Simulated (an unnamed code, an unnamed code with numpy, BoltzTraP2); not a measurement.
# LiTlBr2 (invented, alpha-NaFeO2 type): polar coupling, polarons and model mobilities

Estimate the carrier mobilities of LiTlBr2 (invented, alpha-NaFeO2 type) from masses, dielectric constants, phonons and deformation potentials. The cell was relaxed beforehand at this level; its volume lies 1.9 % under that of the starting entry.

Program: the unnamed code. Level of theory: DFT PBE, scalar-relativistic, plane waves, PAW. Results are calculated unless marked as measured.

## 1. The structure

It takes space group R-3m (No. 166, trigonal). Conventional cell: a = 4.223 Å, b = 4.223 Å, c = 22.486 Å, α = 90.00°, β = 90.00°, γ = 120.00°. Nearest to Li lie 6 Br at 2.85 Å. Tl has 6 Br at 3.33 Å nearest. Br has 3 Li at 2.85 Å and 3 Tl at 3.33 Å nearest. Farther neighbours and most contacts between anions are not listed.

## 2. Tighter thresholds

The runs that follow take small differences, which need a base closer to rest than an ordinary relaxation gives.

Contents of input.yaml:

```yaml
crystal:
  lattice:
    - [2.1114379316, 1.2190392582, 7.4953387416]
    - [-2.1114379316, 1.2190392582, 7.4953387416]
    - [0.0, -2.4380785163, 7.4953387416]
  atoms:
    - { symbol: Li, position: [1.0, 0.0, 0.0] }
    - { symbol: Tl, position: [0.5, 0.5, 0.5] }
    - { symbol: Br, position: [0.2672919706, 0.2672919706, 0.2672919706] }
    - { symbol: Br, position: [0.7327080294, 0.7327080294, 0.7327080294] }
kpoints:
  mp_grid: { grid: [9, 9, 9] }
hamiltonian:
  xc: pbe
scf:
  occupations: { method: fixed }
output:
  forces: true
  stress: true
  eigenvalues: true
relax:
  adjacent_minimum: "off"
  f_tol: 0.001
  max_steps: 60
  cell: { stress_tol: 0.01 }
```

The run is started by

```console
$ dft run input.yaml --threads 2 --pin off --max-ram 5120MiB --backend cpu --events-out ev --progress --plain --runs-dir out
```

Numbers of over 12 decimals in the logs are rounded to 6 here.

The log of the run:

```text
[...]
cell:  # Å, volume = 115.8225 Å³
    - [2.111715, 1.219199, 7.497760]
    - [-2.111715, 1.219199, 7.497760]
    - [0, -2.438399, 7.497760]
  atoms:
    - { symbol: Li, position: [1.0, 5.551115123125783e-17, -5.551115123125783e-17] }
    - { symbol: Tl, position: [0.500000, 0.500000, 0.500000] }
    - { symbol: Br, position: [0.267283, 0.267283, 0.267283] }
    - { symbol: Br, position: [0.732717, 0.732717, 0.732717] }
[key lines of the parts left out:]
SCF converged after 6 iterations
Free energy (F): -17219.870418 eV
Fermi energy:    3.435736 eV
P = ⅓ Tr σ = 0.0037 GPa (0.037 kbar)
```

It took 14 s on 2 threads of Arm Neoverse V2, shared host; peak memory 0.48 GiB; 27 s of CPU time.

Little changed from the start: no atom moved by 0.005 Å and no cell edge by 0.1 %.

Numbers from this step:

* free energy: -17219.8704 eV
* pressure: 0.003741 GPa
* energy per atom: -4304.9676 eV
* volume per atom: 28.96 Å³
* VBM k: 0.4444, 0.4444, 0.4444
* CBM k: 0, 0.4444, 0.4444
* gap on the ground-state mesh: 2.303 eV
* direct gap on the ground-state mesh: 3.047 eV

## 3. Curvature at the band edges

Central differences along 13 directions give the curvature at each extremum. Two step lengths are used, which the caption names.

Contents of input.yaml:

```yaml
crystal:
  lattice:
    - [2.1117154398, 1.2191994777, 7.4977603835]
    - [-2.1117154398, 1.2191994777, 7.4977603835]
    - [0.0, -2.4383989553, 7.4977603836]
  atoms:
    - { symbol: Li, position: [1.0, 0.0, 0.0] }
    - { symbol: Tl, position: [0.5, 0.5, 0.5] }
    - { symbol: Br, position: [0.2672834108, 0.2672834108, 0.2672834108] }
    - { symbol: Br, position: [0.7327165892, 0.7327165892, 0.7327165892] }
kpoints:
  mp_grid: { grid: [9, 9, 9] }
hamiltonian:
  xc: pbe
scf:
  occupations: { method: gaussian, width: 0.01 }
  n_extra_bands: 10
output:
  eigenvalues: true
  eigenstates:
    kpoints:
      - [0.0, -0.5, -0.5]
      - [0.00268872, -0.50268872, -0.5]
      - [0.001552333, -0.498447667, -0.503104666]
      - [0.009546445, -0.490453555, -0.490453555]
      - [0.002998877, -0.500803547, -0.50219533]
      - [0.000803547, -0.502998877, -0.49780467]
      - [0.008651568, -0.495150856, -0.493249644]
      - [-0.004849144, -0.508651568, -0.506750356]
      [... 204 more points cut here ...]
checkpoint:
  read: start.run
  write: ck
  compress: false
  write_wavefunctions: false
  write_every: 100000
```

The log of the run:

```text
Warning: checkpoint.read: basis.xc_grid differs: saved 2, current 1 (points along each axis for each point of the dense box; where the key is left out runs that use forces, runs that use the stress, dielectric runs by a finite field, finite-displacement phonons, runs of phonons.displacement_patterns under a GGA or a meta-GGA, phonons by method: dfpt, dielectric runs by the response, runs on support functions, runs on [...]
[...]
--- Band table (eV; the first three rows and the last of 85) ---
  k-point 0: bands = [... 11 lower, 2.2085, 2.2085, 2.3385, 2.3385, 7.0657, 9.1912, 9.1912, 9.2160, ... 6 higher]
  k-point 1: bands = [... 11 lower, 2.1256, 2.2071, 2.3195, 2.6453, 7.3223, 8.3706, 9.1877, 9.7479, ... 6 higher]
  k-point 2: bands = [... 11 lower, 1.9588, 2.1479, 2.2378, 2.8586, 7.3889, 7.7039, 9.0848, 10.0211, ... 6 higher]
  k-point 84: bands = [... 11 lower, 2.0480, 2.1770, 2.4022, 3.3513, 6.8265, 8.7190, 9.2215, 9.3507, ... 6 higher]
[key lines of the parts left out:]
SCF converged after 3 iterations
Free energy (F): -17219.870528 eV
Fermi energy:    4.587439 eV
```

The job ended after 13 s (2 threads; peak memory 0.54 GiB).

Numbers from this step:

```yaml
free_energy: -17219.8705 eV
gap: 2.211 eV
direct_gap_on_the_ground_state_mesh: 3.048 eV
least_direct_gap_at_the_extrema: 2.994 eV
```

Principal masses from central differences at 0.008 and 0.03 1/Å; none where several bands meet, where no mass tensor could be fitted or where the gap at the point is too small for a parabola. Band extrema:

```csv
band,point,k1,k2,k3,valleys in the zone,degeneracy,E - E_VBM (eV),direct gap there (eV),m1 (m_e),m2 (m_e),m3 (m_e),DOS mass of one valley (m_e),conductivity mass (m_e),non-parabolicity (1/eV)
conduction,F,0,-0.5,-0.5,3,1,2.211,3.407,0.293,0.508,0.692,0.469,0.439,-
conduction,T,-0.5,-0.5,-0.5,1,1,2.994,2.994,0.336,0.337,0.357,0.343,0.343,-
valence,T,-0.5,-0.5,-0.5,1,1,0,2.994,0.264,1.29,1.29,0.762,0.563,-
valence,Γ-S_0 0.56,0,0.1907,-0.1907,6,1,-0.4828,3.663,0.547,1.09,1.43,0.948,0.871,-
```

The refined gap is 2.211 eV, 92 meV under the value on the ground-state mesh, which misses an extremum. Spin–orbit coupling is left out, and with these heavy atoms it can move the edges and change the masses.

## 4. Deformation potentials

Levels of different cells share no zero. Differences between bands need none; single edges are taken against a deep semicore band.

This step: DFT PBE, scalar-relativistic, plane waves, PAW (unnamed code with numpy post-processing).

Numbers from this step:

| Property | Result |
| --- | --- |
| modulus for uniform scaling (Voigt) | 20.1 GPa |
| conduction volume potential | 3.148 eV, from the deepest semicore band |
| valence volume potential | 0.213 eV, from the deepest semicore band |
| longitudinal constants | 22.9, 22.9, 42.4 GPa, along x, y and z of the run's Cartesian frame, ions relaxed |
| effective acoustic potentials | 4.67, 2.52 eV, electrons and holes, as the scattering model takes them: the volume part, with a shear part where a uniaxial potential or b and d were obtained; below cubic symmetry the r.m.s. over the strain directions that were run, each counted once |
| bulk modulus | 18.7 GPa |
| volume deformation potential of the gap | 2.935 eV, dE_gap/dlnV |
| pressure coefficient of the gap | -198.6 meV/GPa |

Central differences at +-0.005; hydro per unit volume strain; mean over a degenerate set; potential at the nuclei: smooth potential under a Gaussian of 0.2 Å, mean over atoms; neither reference gives absolute potentials. Deformation, by row:

```csv
strain,band,point,kx (Å⁻¹),ky (Å⁻¹),kz (Å⁻¹),"dE/d(strain), from the electrostatic potential at the nuclei (eV)",the same from the deepest semicore band (eV),lowest branch less the mean (eV),highest branch less the mean (eV)
hydro,conduction,F,0.744,0.429,-0.279,-,3.148,-,-
hydro,valence,T,0,0,-0.419,-,0.213,-,-
xx,conduction,F,0.744,0.429,-0.279,-,6.756,-,-
xx,conduction,F,0,-0.859,-0.279,-,4.433,-,-
xx,valence,T,0,0,-0.419,-,1.838,-,-
zz,conduction,F,0.744,0.429,-0.279,-,-2.566,-,-
zz,valence,T,0,0,-0.419,-,-3.059,-,-
```

One per cent more volume, by uniform scaling, moves the gap of 2.21 eV by +29 meV.

## 5. Zone-centre phonons and dielectric response

Polar scattering is set by the two dielectric constants and the longitudinal optical modes, which linear response at the zone centre gives.

This step: DFT PBE, scalar-relativistic, plane waves, PAW (unnamed code).

input.yaml, the sections that differ from step 3:

```yaml
scf:
  occupations: { method: fixed }
output:
  eigenvalues: true
phonons:
  method: dfpt
  dielectric: true
  rigid_motions: translations
# crystal, kpoints, hamiltonian: as in step 3
# checkpoint: removed
```

The log of the run:

```text
[...]
Crystal: 4 atoms, lattice volume = 115.823 Å³
Basis set: ecut = 420 eV, 2239 PW (Γ), exchange–correlation on 108×108×108 points (8 copies of the dense FFT grid, shifted against one another)
Bands: 19, of which v1, the nominal top of the filled ones, is band 15 counted from 1 (14 counted from 0)
Symmetry: 12 space group operations
k-points: 205 of 729 (irreducible under 2 space group operations, time reversal used)
[...]
optical modes at Γ + LO–TO along q̂ = [1.0000, 0.0000, 0.0000]:
      ω (cm⁻¹)  modes    IR ((D/Å)²/amu)
[...]
optical modes at Γ + LO–TO along q̂ = [0.0000, 1.0000, 0.0000]:
      ω (cm⁻¹)  modes    IR ((D/Å)²/amu)
[...]
optical modes at Γ + LO–TO along q̂ = [0.0000, 0.0000, 1.0000]:
      ω (cm⁻¹)  modes    IR ((D/Å)²/amu)
[...]
97.70      2            13.9686
        106.55      1             1.2183
        112.47      1             0.0000
        278.71      1             9.0252
[key lines of the parts left out:]
SCF converged after 8 iterations
Free energy (F): -17219.870418 eV
Fermi energy:    3.435737 eV
```

Wall time 6.8 min (2 threads); peak memory 2.1 GiB; 13 min of CPU time.

This step gave:

```yaml
free_energy: -17219.8704 eV
point_group: -3m
direct_gap_on_the_ground_state_mesh: 3.047 eV
```

ε∞:

```
4.09 0.00 0.00
0.00 4.09 0.00
0.00 0.00 4.64
```

ε₀ (ions relaxed, fixed cell):

```
27.86  0.00  0.00
 0.00 27.86  0.00
 0.00  0.00 40.82
```

Born charge (rows field, columns displacement) (e), principal values of the symmetric part by kind of site:

```csv
atom,atoms with these values,low,middle,high,mean
Li1,1,1.40,1.40,1.54,1.44
Tl2,1,1.63,1.63,2.07,1.78
Br3,2,-1.80,-1.52,-1.52,-1.61
```

In full for Li1:

```
1.40 0.00 0.00
0.00 1.40 0.00
0.00 0.00 1.54
```

No LO-TO term; unit eigenvectors of the mass-weighted matrix. Modes at Γ, with each element's share of the kinetic energy:

```csv
mode,frequency (cm⁻¹),symmetry,Li %,Tl %,Br %
1,0.0,-,2,55,43
2,0.0,-,2,55,43
3,0.0,-,2,55,43
4,45.0,-,0,45,55
5,45.0,-,0,45,55
6,46.6,-,3,40,57
7,61.9,Eg,0,0,100
8,61.9,Eg,0,0,100
9,97.7,Eu,98,0,2
10,97.7,Eu,98,0,2
11,112.5,A1g,0,0,100
12,215.0,A2u,95,5,0
```

Displacements in mode 4 (45.0 cm⁻¹), the largest set to 1:
```
Li1 -0.01 -0.40  0.00
Tl2  0.02  0.80  0.00
Br3 -0.02 -1.00  0.00
Br4 -0.02 -1.00  0.00
```

Displacements in mode 7 (61.9 cm⁻¹), the largest set to 1:
```
Li1  0.00  0.00  0.00
Tl2  0.00  0.00  0.00
Br3  0.00  1.00  0.00
Br4  0.00 -1.00  0.00
```

The ions raise the dielectric constant from 4.27 to 32.2, as means over the axes. At Γ itself the modes leave out the LO-TO term; with it the longitudinal polar modes lie above their transverse partners.

## 6. Models fed with these numbers

The masses and dielectric data now enter closed formulas: Feynman's polaron for polar coupling.

This step: DFT PBE, scalar-relativistic, plane waves, PAW (unnamed code with numpy post-processing).

This step gave:

| Item | Value |
| --- | --- |
| electron hydrogenic level | 5.77 meV, effective-mass donor or acceptor, conductivity mass and static constant |
| electron bohr radius | 38.7 Å |
| hole hydrogenic level | 7.39 meV, effective-mass donor or acceptor, conductivity mass and static constant |
| hole bohr radius | 30.3 Å |
| Wannier exciton binding | 184, 3.24 meV, with eps_inf and with eps_static |

Isotropic Froehlich model, one effective LO mode; binding, v, w, mass and radius near 0 K, while the mobility takes v and w at 300 K. Polarons, by row:

```csv
carrier,Froehlich alpha,alpha hw (meV),Feynman binding energy (meV),v,w,model mass v²/w² (band masses),radius (Å),Hellwarth mobility at 300 K (cm²/Vs)
electron,3.18,82.5,86.9,3.42,2.47,1.92,24,14.5
hole,4.05,105,113,3.65,2.3,2.53,16.2,7.18
```

Polar modes alone. Electron mobility, Hellwarth polaron against temperature:

```csv
temperature (K),"electron mobility, Hellwarth polaron (cm²/Vs)"
100,58.9
150,28
200,19.9
300,14.5
400,12.3
500,11.1
700,9.72
```

Polar modes alone. Hole mobility, Hellwarth polaron against temperature:

```csv
temperature (K),"hole mobility, Hellwarth polaron (cm²/Vs)"
100,28
150,13.3
200,9.55
300,7.18
400,6.3
500,5.8
700,5.21
```

Formulas: α = (e²/4πε₀ħ)(1/ε∞ − 1/ε₀)√(m/2ħω) with the density-of-states mass of one valley; Feynman's variational v and w at temperature (Ōsaka), with Hellwarth's mobility on the conductivity mass; acoustic rate ∝ D² kT g(E)/C; Brooks–Herring impurities; elastic rates added at each energy, and the polar term solved with its in-scattering on Rode's ladder of energies E ± ħω; hydrogenic level 13.6 eV · m/ε₀² on the conductivity mass.

The models took:

| Quantity | Value |
| --- | --- |
| masses from | DFT PBE, scalar-relativistic, plane waves, PAW  |
| coupling from | DFT PBE, scalar-relativistic, plane waves, PAW  |
| ε∞ | 4.275  |
| ε static | 32.18  |
| LO energy | 25.96 meV, effective (Hellwarth-Biaggio B) |
| longitudinal modulus | 29.4 GPa |
| potential reference | deepest semicore band  |
| electron DOS mass | 0.469 m_e, one valley and band |
| electron conductivity mass | 0.439 m_e |
| electron valleys or bands | 3  |
| hole DOS mass | 0.762 m_e, one valley and band |
| hole conductivity mass | 0.563 m_e |
| hole valleys or bands | 1  |

## 7. What came out

| Property | Result |
| --- | --- |
| electron polaron | α = 3.18, binding 86.9 meV, Hellwarth mobility (polar modes) 14.5 cm²/Vs at 300 K |
| hole polaron | α = 4.05, binding 113 meV, Hellwarth mobility (polar modes) 7.18 cm²/Vs at 300 K |
| electron hydrogenic level | 5.77 meV, effective-mass donor or acceptor, conductivity mass and static constant |
| electron bohr radius | 38.7 Å |
| hole hydrogenic level | 7.39 meV, effective-mass donor or acceptor, conductivity mass and static constant |
| hole bohr radius | 30.3 Å |
| Wannier exciton binding | 184, 3.24 meV, with eps_inf and with eps_static |

**Reading.** Both carriers couple with intermediate strength, and form large polarons of raised mass. No relaxation-time mobility is given for the electron: its polar coupling is too strong for a scattering picture. No relaxation-time mobility is given for the hole: its polar coupling is too strong for a scattering picture. The continuum model cannot tell whether a carrier traps itself on a few atoms, as holes do in many halides and oxides. The pressure coefficient in the table follows from the strain along each axis, since pressure strains this cell unevenly. The masses differ strongly by direction, which one averaged mobility hides. These are closed-form models on parabolic, isotropic bands, good for trends. They leave out intervalley, optical deformation and piezoelectric scattering, so where polar coupling is weak the mobilities can be several times too high, for holes up to ten times. Semilocal functionals usually give gaps that are too small, and light masses that are too light along with them. Spin–orbit coupling is left out, which can shift and split bands of the heavier elements. The structure was built on a prototype and is not known to exist; its stability against other structures was not tested. Below cubic symmetry pressure strains the axes unequally, so the pressure coefficient is built from the potentials along the axes and differs from −a/B.

[Launcher and loader lines and one remark on files are left out of these logs.]

[Logs are printed without paths, hosts, clocks, repeated set-up lines and the standing remarks that a program may print on its own settings, such as how far it seeks lower states.]

[Hosts, paths, dates, database ids (printed as entryN), source tags and the programs' standing remarks are cut or masked in the printed files.]
